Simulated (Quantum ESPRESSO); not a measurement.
# Strain and the band edges of Na3TeCl (invented, antiperovskite type)

Wanted: volume and shear deformation potentials of Na3TeCl (invented, antiperovskite type), with elastic constants from the same runs. The cell was relaxed beforehand at this level; its volume lies 29.4 % under that of the starting entry.

Method: DFT PBEsol, scalar-relativistic, plane waves, GBRV ultrasoft pseudopotentials, in Quantum ESPRESSO 7.5.

### 1. The starting structure

It takes space group Pm-3m (No. 221, cubic). The conventional cell has a = 5.753 Å, b = 5.753 Å, c = 5.753 Å, α = 90.00°, β = 90.00°, γ = 90.00°. Cl has 12 Na at 4.07 Å nearest. Nearest to Te lie 6 Na at 2.88 Å. Na has 2 Te at 2.88 Å nearest. Farther neighbours and most contacts between anions are not listed.

### 2. Ground state

The self-consistent density of the unstrained cell, on which its band runs build.

Input file scf.in:

```
&control
   calculation = 'scf'
   prefix = 'x'
   outdir = './tmp'
   pseudo_dir = './pseudo'
   tprnfor = .true.
   tstress = .true.
/
&system
   ibrav = 0
   nat = 5
   ntyp = 3
   ecutwfc = 45.0
   ecutrho = 270.0
   occupations = 'fixed'
   nbnd = 22
/
&electrons
   conv_thr = 1.0d-12
   mixing_beta = 0.7
   electron_maxstep = 100
/
ATOMIC_SPECIES
 Cl     35.4500  Cl.upf
 Te    127.6000  Te.upf
 Na     22.9898  Na.upf
CELL_PARAMETERS angstrom
     5.753333132    0.000000000    0.000000000
     0.000000000    5.753333132    0.000000000
     0.000000000    0.000000000    5.753333132
ATOMIC_POSITIONS crystal
 Cl     0.000000000   0.000000000   0.000000000
 Te     0.500000000   0.500000000   0.500000000
 Na     0.500000000   0.500000000   0.000000000
 Na     0.500000000   0.000000000   0.500000000
 Na     0.000000000   0.500000000   0.500000000
K_POINTS automatic
 4 4 4 0 0 0
```

Started as:

```console
OMP_NUM_THREADS=1 mpirun -n 4 pw.x -nk 4 -in scf.in > scf.out
```

Output:

```text
Program PWSCF v.7.5

     This program is part of the open-source Quantum ESPRESSO suite
     for quantum simulation of materials; please cite
         "P. Giannozzi et al., J. Phys.:Condens. Matter 21 395502 (2009);
         "P. Giannozzi et al., J. Phys.:Condens. Matter 29 465901 (2017);
         "P. Giannozzi et al., J. Chem. Phys. 152 154105 (2020);
     in publications or presentations arising from this work. More details at

     Message from routine setup:
[...]
Total force =     0.000000     Total SCF correction =     0.000000

     Computing stress (Cartesian axis) and pressure

     negative rho (up, down):  1.470E-02 0.000E+00
          total   stress  (Ry/bohr**3)                   (kbar)     P=       -0.20
[...]
0.00000000  -0.00000134   0.00000000            0.00       -0.20        0.00
   0.00000000   0.00000000  -0.00000134            0.00        0.00       -0.20

     Writing all to output data dir ./tmp/x.save/ :
     XML data file, charge density, pseudopotentials, collected wavefunctions

   JOB DONE.
[key lines of the parts left out:]
!    total energy              =    -345.47188144 Ry
convergence has been achieved in  12 iterations
```

Wall time 18 s (4 MPI ranks of Intel Xeon Platinum 8488C (Sapphire Rapids), shared host); peak memory 0.18 GiB; 72 s of CPU time.

Numbers from this step:

```
free energy                  : -4700.3844 eV
energy per atom              : -940.0769 eV
volume per atom              : 38.09 Å³
pressure                     : -0.02 GPa
gap on the ground-state mesh : 2.544 eV
```

At this level the gap is 2.54 eV on the k-mesh of the self-consistent run, which can miss the band edges.

### 3. Effective masses

The curvature is taken from levels at small steps around each extremum, in 13 directions and at two step lengths.

Input file bands.in:

```
&control
  verbosity = 'high'
   calculation = 'bands'
   prefix = 'x'
   outdir = './tmp'
   pseudo_dir = './pseudo'
/
&system
  nbnd = 31
   ibrav = 0
   nat = 5
   ntyp = 3
   ecutwfc = 45.0
   ecutrho = 270.0
   occupations = 'fixed'
/
&electrons
  diago_full_acc = .true.
  diago_thr_init = 1.0d-9
   conv_thr = 1.0d-12
   mixing_beta = 0.7
   electron_maxstep = 100
/
ATOMIC_SPECIES
 Cl     35.4500  Cl.upf
 Te    127.6000  Te.upf
 Na     22.9898  Na.upf
CELL_PARAMETERS angstrom
     5.753333132    0.000000000    0.000000000
     0.000000000    5.753333132    0.000000000
     0.000000000    0.000000000    5.753333132
ATOMIC_POSITIONS crystal
 Cl     0.000000000   0.000000000   0.000000000
 Te     0.500000000   0.500000000   0.500000000
 Na     0.500000000   0.500000000   0.000000000
 Na     0.500000000   0.000000000   0.500000000
 Na     0.000000000   0.500000000   0.500000000
K_POINTS crystal
 159
   0.000000000  0.000000000  0.000000000 1
   0.007325371  0.000000000  0.000000000 1
   0.000000000  0.007325371  0.000000000 1
   0.000000000  0.000000000  0.007325371 1
   0.005179820  0.005179820  0.000000000 1
   0.005179820 -0.005179820  0.000000000 1
   0.005179820  0.000000000  0.005179820 1
   0.005179820  0.000000000 -0.005179820 1
      [... 151 more points cut here ...]
```

Started as:

```console
OMP_NUM_THREADS=1 mpirun -n 4 pw.x -nk 4 -in bands.in > bands.out
```

Output:

```text
[banner, memory and clock lines left out]
Program PWSCF v.7.5

     Atomic positions and unit cell read from directory:
     ./tmp/x.save/

     Message from routine setup:
     using ibrav=0 with symmetry is DISCOURAGED, use correct ibrav instead

     G-vector sticks info

     bravais-lattice index     =            0
     lattice parameter (alat)  =      10.8722  a.u.
     unit-cell volume          =    1285.1540 (a.u.)^3
     number of atoms/cell      =            5
     number of atomic types    =            3
     number of electrons       =        40.00
[...]
6.9486   6.9500   7.7898   7.7912   7.7912   8.6836   8.6953

          k = 0.0000 0.0000 0.0073 (  6619 PWs)   bands (ev):

[...]
6.9486   6.9500   7.7898   7.7912   7.7912   8.6836   8.6953

     [... levels at further points cut ...]
          k = 0.0423-0.5423-0.5423 (  6530 PWs)   bands (ev):

[...]
-23.0100 -22.9946 -22.9854 -22.9785 -12.3695  -8.9799  -1.4153  -1.4091
    -0.7626  -0.4698  -0.4523  -0.4397   3.7245   4.2725   5.5755   5.5839
     5.9183   5.9284   7.8578   8.2805   8.6451   8.7163   9.2196

     XML data file, pseudopotentials, collected wavefunctions
```

Elapsed: 1.8 min, on 4 MPI ranks; peak memory 0.14 GiB.

Numbers from this step:

```yaml
gap: 2.544 eV
least_direct_gap_at_the_extrema: 2.544 eV
```

Principal masses from central differences at 0.008 and 0.03 1/Å; none where several bands meet, where no mass tensor could be fitted or where the gap at the point is too small for a parabola; 0.04 and 0.08 1/Å away from Γ, extrapolated to zero step, since the plane-wave count jumps with k. Band extrema:

```tsv
band	point	k1	k2	k3	valleys in the zone	degeneracy	E - E_VBM (eV)	direct gap there (eV)	m1 (m_e)	m2 (m_e)	m3 (m_e)	DOS mass of one valley (m_e)	conductivity mass (m_e)	non-parabolicity (1/eV)
conduction	Γ	0	0	0	1	1	2.544	2.544	0.348	0.348	0.348	0.348	0.348	-
valence	Γ	0	0	0	1	3	0	2.544	-	-	-	-	-	-
valence	M	0	-0.5	-0.5	3	1	-0.1325	4.118	0.693	11.2	11.2	4.44	1.85	-
```

The refined gap is 2.544 eV, within a few meV of the value on the ground-state mesh. The valence top is threefold here, which spin–orbit coupling would split.

### 4. Ground state of the strained cell: uniform, +1 %

Uniform scaling of the cell gives the volume potentials and the stiffness against it.

The cell differs from the one that the last finished run ended in (a 5.753 → 5.811 Å, b 5.753 → 5.811 Å, c 5.753 → 5.811 Å).

scf.in, as its differences from that of step 2:

```diff
@@ -18,3 +18,3 @@
 &electrons
-   conv_thr = 1.0d-12
+   conv_thr = 1.0d-10
    mixing_beta = 0.7
@@ -27,5 +27,5 @@
 CELL_PARAMETERS angstrom
-     5.753333132    0.000000000    0.000000000
-     0.000000000    5.753333132    0.000000000
-     0.000000000    0.000000000    5.753333132
+     5.810866463    0.000000000    0.000000000
+     0.000000000    5.810866463    0.000000000
+     0.000000000    0.000000000    5.810866463
 ATOMIC_POSITIONS crystal
```

Started as:

```console
OMP_NUM_THREADS=1 mpirun -n 4 pw.x -nk 4 -in scf.in > scf.out
```

Output:

```text
[banner, memory and clock lines left out]
Program PWSCF v.7.5

     Message from routine setup:
     using ibrav=0 with symmetry is DISCOURAGED, use correct ibrav instead

     G-vector sticks info

     bravais-lattice index     =            0
     lattice parameter (alat)  =      10.9809  a.u.
     unit-cell volume          =    1324.0954 (a.u.)^3
     number of atoms/cell      =            5
     number of atomic types    =            3
     number of electrons       =        40.00
[...]
atom    5 type  3   force =     0.00000000    0.00000000    0.00000000

     Total force =     0.000000     Total SCF correction =     0.000000

     Computing stress (Cartesian axis) and pressure

     negative rho (up, down):  1.478E-02 0.000E+00
          total   stress  (Ry/bohr**3)                   (kbar)     P=       -3.91
[...]
0.00000000  -0.00002660   0.00000000            0.00       -3.91        0.00
   0.00000000   0.00000000  -0.00002660            0.00        0.00       -3.91

     XML data file, charge density, pseudopotentials, collected wavefunctions
[key lines of the parts left out:]
!    total energy              =    -345.47138003 Ry
convergence has been achieved in  10 iterations
```

Elapsed: 19 s, on 4 MPI ranks; peak memory 0.19 GiB; 73 s of CPU time.

The run ends at a pressure of -0.39 GPa.

### 5. Strained cell: uniform, +1 %

The levels at the band extrema in this cell.

Input file bands.in:

```
&control
  verbosity = 'high'
   calculation = 'bands'
   prefix = 'x'
   outdir = './tmp'
   pseudo_dir = './pseudo'
/
&system
  nbnd = 29
   ibrav = 0
   nat = 5
   ntyp = 3
   ecutwfc = 45.0
   ecutrho = 270.0
   occupations = 'fixed'
/
&electrons
  diago_full_acc = .true.
  diago_thr_init = 1.0d-9
   conv_thr = 1.0d-10
   mixing_beta = 0.7
   electron_maxstep = 100
/
ATOMIC_SPECIES
 Cl     35.4500  Cl.upf
 Te    127.6000  Te.upf
 Na     22.9898  Na.upf
CELL_PARAMETERS angstrom
     5.810866463    0.000000000    0.000000000
     0.000000000    5.810866463    0.000000000
     0.000000000    0.000000000    5.810866463
ATOMIC_POSITIONS crystal
 Cl     0.000000000   0.000000000   0.000000000
 Te     0.500000000   0.500000000   0.500000000
 Na     0.500000000   0.500000000   0.000000000
 Na     0.500000000   0.000000000   0.500000000
 Na     0.000000000   0.500000000   0.500000000
K_POINTS crystal
 2
   0.000000000  0.000000000  0.000000000 1
   0.000000000  0.000000000  0.000000000 1
```

Started as:

```console
OMP_NUM_THREADS=1 mpirun -n 4 pw.x -nk 4 -in bands.in > bands.out
```

Output:

```text
[banner, memory and clock lines left out]
Program PWSCF v.7.5

     Atomic positions and unit cell read from directory:
     ./tmp/x.save/

     Message from routine setup:
     using ibrav=0 with symmetry is DISCOURAGED, use correct ibrav instead

     Message from routine divide_et_impera:
     suboptimal parallelization: some nodes have no k-points

     G-vector sticks info

     bravais-lattice index     =            0
     lattice parameter (alat)  =      10.9809  a.u.
     unit-cell volume          =    1324.0954 (a.u.)^3
     number of atoms/cell      =            5
[...]
-51.1084 -51.1079 -51.1079 -23.2074 -23.2074 -23.2074 -23.2054 -23.2054
   -23.2054 -23.1717 -23.1717 -23.1717 -12.4646  -9.1913  -1.0542  -1.0542
    -1.0542  -0.4318  -0.4318  -0.4318   2.0776   4.2379   4.2379   6.7774
     6.7774   6.7774   7.5237   7.5237   7.5237

          k = 0.0000 0.0000 0.0000 (  6763 PWs)   bands (ev):

   -51.1084 -51.1079 -51.1079 -23.2074 -23.2074 -23.2074 -23.2054 -23.2054
   -23.2054 -23.1717 -23.1717 -23.1717 -12.4646  -9.1913  -1.0542  -1.0542
    -1.0542  -0.4318  -0.4318  -0.4318   2.0776   4.2379   4.2379   6.7774
     6.7774   6.7774   7.5237   7.5237   7.5237

     XML data file, pseudopotentials, collected wavefunctions
```

Run time: 4.2 s. Hardware: 4 MPI ranks; peak memory 0.15 GiB; 15 s of CPU time.

From the highest filled level of the list; bands 1 to 20 are filled. Levels at the listed points:

```tsv
k1	k2	k3	band 18 (eV)	band 19 (eV)	band 20 (eV)	band 21 (eV)	band 22 (eV)	band 23 (eV)
0	0	0	0	0	0	2.51	4.67	4.67
0	0	0	0	0	0	2.51	4.67	4.67
```

### 6. Ground state of the strained cell: uniform, -1 %

The opposite sign, so that central differences cancel the even orders.

The cell differs from the one that the last finished run ended in (a 5.811 → 5.696 Å, b 5.811 → 5.696 Å, c 5.811 → 5.696 Å).

scf.in, as its differences from that of step 4:

```diff
@@ -27,5 +27,5 @@
 CELL_PARAMETERS angstrom
-     5.810866463    0.000000000    0.000000000
-     0.000000000    5.810866463    0.000000000
-     0.000000000    0.000000000    5.810866463
+     5.695799801    0.000000000    0.000000000
+     0.000000000    5.695799801    0.000000000
+     0.000000000    0.000000000    5.695799801
 ATOMIC_POSITIONS crystal
```

Started as:

```console
OMP_NUM_THREADS=1 mpirun -n 4 pw.x -nk 4 -in scf.in > scf.out
```

Output:

```text
[banner, memory and clock lines left out]
Program PWSCF v.7.5

     Message from routine setup:
     using ibrav=0 with symmetry is DISCOURAGED, use correct ibrav instead

     G-vector sticks info

     bravais-lattice index     =            0
     lattice parameter (alat)  =      10.7635  a.u.
     unit-cell volume          =    1246.9836 (a.u.)^3
     number of atoms/cell      =            5
     number of atomic types    =            3
     number of electrons       =        40.00
[...]
atom    5 type  3   force =     0.00000000    0.00000000    0.00000000

     Total force =     0.000000     Total SCF correction =     0.000000

     Computing stress (Cartesian axis) and pressure

     negative rho (up, down):  1.460E-02 0.000E+00
          total   stress  (Ry/bohr**3)                   (kbar)     P=        4.07
[...]
0.00000000   0.00002767   0.00000000            0.00        4.07        0.00
   0.00000000   0.00000000   0.00002767            0.00        0.00        4.07

     XML data file, charge density, pseudopotentials, collected wavefunctions
[key lines of the parts left out:]
!    total energy              =    -345.47133188 Ry
convergence has been achieved in  11 iterations
```

Run time: 16 s. Hardware: 4 MPI ranks; peak memory 0.18 GiB.

The run ends at a pressure of 0.41 GPa.

### 7. Strained cell: uniform, -1 %

bands.in, as its differences from that of step 5:

```diff
@@ -28,5 +28,5 @@
 CELL_PARAMETERS angstrom
-     5.810866463    0.000000000    0.000000000
-     0.000000000    5.810866463    0.000000000
-     0.000000000    0.000000000    5.810866463
+     5.695799801    0.000000000    0.000000000
+     0.000000000    5.695799801    0.000000000
+     0.000000000    0.000000000    5.695799801
 ATOMIC_POSITIONS crystal
```

Started as:

```console
OMP_NUM_THREADS=1 mpirun -n 4 pw.x -nk 4 -in bands.in > bands.out
```

Output:

```text
[banner, memory and clock lines left out]
Program PWSCF v.7.5

     Atomic positions and unit cell read from directory:
     ./tmp/x.save/

     Message from routine setup:
     using ibrav=0 with symmetry is DISCOURAGED, use correct ibrav instead

     Message from routine divide_et_impera:
     suboptimal parallelization: some nodes have no k-points

     G-vector sticks info

     bravais-lattice index     =            0
     lattice parameter (alat)  =      10.7635  a.u.
     unit-cell volume          =    1246.9836 (a.u.)^3
     number of atoms/cell      =            5
[...]
-50.7187 -50.7180 -50.7180 -22.8189 -22.8189 -22.8189 -22.8155 -22.8155
   -22.8155 -22.7926 -22.7926 -22.7926 -12.2817  -8.9731  -0.8697  -0.8697
    -0.8697  -0.1573  -0.1573  -0.1573   2.4212   4.6033   4.6033   7.1287
     7.1287   7.1287   8.0691   8.0691   8.0691

          k = 0.0000 0.0000 0.0000 (  6403 PWs)   bands (ev):

   -50.7187 -50.7180 -50.7180 -22.8189 -22.8189 -22.8189 -22.8155 -22.8155
   -22.8155 -22.7926 -22.7926 -22.7926 -12.2817  -8.9731  -0.8697  -0.8697
    -0.8697  -0.1573  -0.1573  -0.1573   2.4212   4.6033   4.6033   7.1287
     7.1287   7.1287   8.0691   8.0691   8.0691

     XML data file, pseudopotentials, collected wavefunctions
```

It took 3.5 s on 4 MPI ranks; peak memory 0.15 GiB; 13 s of CPU time.

From the highest filled level of the list; bands 1 to 20 are filled. Levels at the listed points:

```tsv
k1	k2	k3	band 18 (eV)	band 19 (eV)	band 20 (eV)	band 21 (eV)	band 22 (eV)	band 23 (eV)
0	0	0	0	0	0	2.578	4.761	4.761
0	0	0	0	0	0	2.578	4.761	4.761
```

### 8. Ground state of the strained cell: along z, +1 %

A stretch along z lowers the symmetry: it can split degenerate edges and shift valleys on the z axis against those on x and y.

The cell differs from the one that the last finished run ended in (a 5.696 → 5.753 Å, b 5.696 → 5.753 Å, c 5.696 → 5.811 Å).

scf.in, as its differences from that of step 6:

```diff
@@ -27,5 +27,5 @@
 CELL_PARAMETERS angstrom
-     5.695799801    0.000000000    0.000000000
-     0.000000000    5.695799801    0.000000000
-     0.000000000    0.000000000    5.695799801
+     5.753333132    0.000000000    0.000000000
+     0.000000000    5.753333132    0.000000000
+     0.000000000    0.000000000    5.810866463
 ATOMIC_POSITIONS crystal
```

Started as:

```console
OMP_NUM_THREADS=1 mpirun -n 4 pw.x -nk 4 -in scf.in > scf.out
```

Output:

```text
[banner, memory and clock lines left out]
Program PWSCF v.7.5

     Message from routine setup:
     using ibrav=0 with symmetry is DISCOURAGED, use correct ibrav instead

     G-vector sticks info

     bravais-lattice index     =            0
     lattice parameter (alat)  =      10.8722  a.u.
     unit-cell volume          =    1298.0055 (a.u.)^3
     number of atoms/cell      =            5
     number of atomic types    =            3
     number of electrons       =        40.00
[...]
atom    5 type  3   force =     0.00000000    0.00000000    0.00000000

     Total force =     0.000000     Total SCF correction =     0.000000

     Computing stress (Cartesian axis) and pressure

     negative rho (up, down):  1.473E-02 0.000E+00
          total   stress  (Ry/bohr**3)                   (kbar)     P=       -1.46
[...]
0.00000000  -0.00000248   0.00000000            0.00       -0.37        0.00
   0.00000000   0.00000000  -0.00002486            0.00        0.00       -3.66

     XML data file, charge density, pseudopotentials, collected wavefunctions
[key lines of the parts left out:]
!    total energy              =    -345.47172832 Ry
convergence has been achieved in  12 iterations
```

The job ended after 25 s (4 MPI ranks; peak memory 0.19 GiB).

The run ends at a pressure of -0.15 GPa.

### 9. Strained cell: along z, +1 %

bands.in, as its differences from that of step 7:

```diff
@@ -28,5 +28,5 @@
 CELL_PARAMETERS angstrom
-     5.695799801    0.000000000    0.000000000
-     0.000000000    5.695799801    0.000000000
-     0.000000000    0.000000000    5.695799801
+     5.753333132    0.000000000    0.000000000
+     0.000000000    5.753333132    0.000000000
+     0.000000000    0.000000000    5.810866463
 ATOMIC_POSITIONS crystal
```

Started as:

```console
OMP_NUM_THREADS=1 mpirun -n 4 pw.x -nk 4 -in bands.in > bands.out
```

Output:

```text
[banner, memory and clock lines left out]
Program PWSCF v.7.5

     Atomic positions and unit cell read from directory:
     ./tmp/x.save/

     Message from routine setup:
     using ibrav=0 with symmetry is DISCOURAGED, use correct ibrav instead

     Message from routine divide_et_impera:
     suboptimal parallelization: some nodes have no k-points

     G-vector sticks info

     bravais-lattice index     =            0
     lattice parameter (alat)  =      10.8722  a.u.
     unit-cell volume          =    1298.0055 (a.u.)^3
     number of atoms/cell      =            5
[...]
-51.0010 -50.9700 -50.9696 -23.0986 -23.0986 -23.0730 -23.0692 -23.0692
   -23.0670 -23.0621 -23.0384 -23.0384 -12.4056  -9.1210  -1.0042  -0.9898
    -0.9898  -0.3438  -0.3438  -0.3437   2.1887   4.3252   4.3901   6.8793
     6.8793   6.9180   7.6727   7.7151   7.7151

          k = 0.0000 0.0000 0.0000 (  6635 PWs)   bands (ev):

   -51.0010 -50.9700 -50.9696 -23.0986 -23.0986 -23.0730 -23.0692 -23.0692
   -23.0670 -23.0621 -23.0384 -23.0384 -12.4056  -9.1210  -1.0042  -0.9898
    -0.9898  -0.3438  -0.3438  -0.3437   2.1887   4.3252   4.3901   6.8793
     6.8793   6.9180   7.6727   7.7151   7.7151

     XML data file, pseudopotentials, collected wavefunctions
```

It took 4.7 s on 4 MPI ranks; peak memory 0.15 GiB; 17 s of CPU time.

From the highest filled level of the list; bands 1 to 20 are filled. Levels at the listed points:

```tsv
k1	k2	k3	band 18 (eV)	band 19 (eV)	band 20 (eV)	band 21 (eV)	band 22 (eV)	band 23 (eV)
0	0	0	-1.00e-4	-1.00e-4	0	2.532	4.669	4.734
0	0	0	-1.00e-4	-1.00e-4	0	2.532	4.669	4.734
```

[end of part 1 of 2]

[Launcher and loader lines and one remark on files are left out of these logs.]

[Logs are printed without paths, hosts, clocks, repeated set-up lines and the standing remarks that a program may print on its own settings, such as how far it seeks lower states.]

[Hosts, paths, dates, database ids (printed as entryN), source tags and the programs' standing remarks are cut or masked in the printed files.]
